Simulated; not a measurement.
WTe2/WTe2 (multilayer of trigonal-prismatic sheets), computed twice by G0W0.

The cell holds 6 atoms: 2 W and 4 Te. Its edges and angles: a = 3.443 Å, b = 3.443 Å, c = 43.900 Å, α = 90.0°, β = 90.0°, γ = 120.0°. Regions: layer 1 (WTe2), 3 atoms (1 W and 2 Te); layer 2 (WTe2), 3 atoms (1 W and 2 Te). Vacuum lies along c.

```xyz
6
Lattice="3.4430 0.0000 0.0000 -1.7215 2.9817 0.0000 0.0000 0.0000 43.9000" Properties=species:S:1:pos:R:3
W     0.0000    1.9878   18.6040
Te    1.7215    0.9939   20.4308
Te    1.7215    0.9939   16.7802
W     1.7215    0.9939   25.2960
Te    0.0000    1.9878   27.1198
Te    0.0000    1.9878   23.4692
```

The structure was relaxed with PBEsol-D3(BJ). The runs that relaxed it are not among those shown. Spin-orbit coupling is left out unless a run names it. PAW set soft_2, made with PBE.

The first (start PBEsol, 9×9×1 mesh, 599 empty bands, screening to 70 eV; 1 × NVIDIA H100 80GB HBM3 (shared by 6 runs) with 3 threads of AMD EPYC 7R13 (Zen 3), shared host) gave, on its mesh: starting gap 0.96 eV, G0W0 gap 1.34 eV, mean of 1 + 4πα/V (set by the cell height) 4.81, 98 s.

Question: The second changes empty bands from 599 to 239 and screening cutoff (eV) from 70.0 to 38. What does it give?

It gave: starting gap 0.96 eV, G0W0 gap 1.27 eV, mean of 1 + 4πα/V (set by the cell height) 4.86, 45 s. The G0W0 gap moves by −0.07 eV, +0.00 eV from the start and −0.07 eV from the correction. Σc changes by +0.37 eV at the valence top and +0.30 eV at the conduction bottom, and Σx − Vxc between them by +0.00 eV.

Limits: not at the basis limit; coarse mesh for a sheet; no spin-orbit coupling.

[Paths, hosts, dates, memory and timing lines, banners, echoed tables and standing remarks are left out of the program output.]

[Logs are printed without paths, hosts, clocks, repeated set-up lines and the standing remarks that a program may print on its own settings, such as how far it seeks lower states.]

[Runs of the session that timed out or met a known fault of the program may be left out.]

[Cells called generated may have been cut or substituted from an entry of the Crystallography Open Database or the Materials Project.]

[Hosts, paths, dates, database ids (printed as entryN), source tags and the programs' standing remarks are cut or masked in the printed files.]
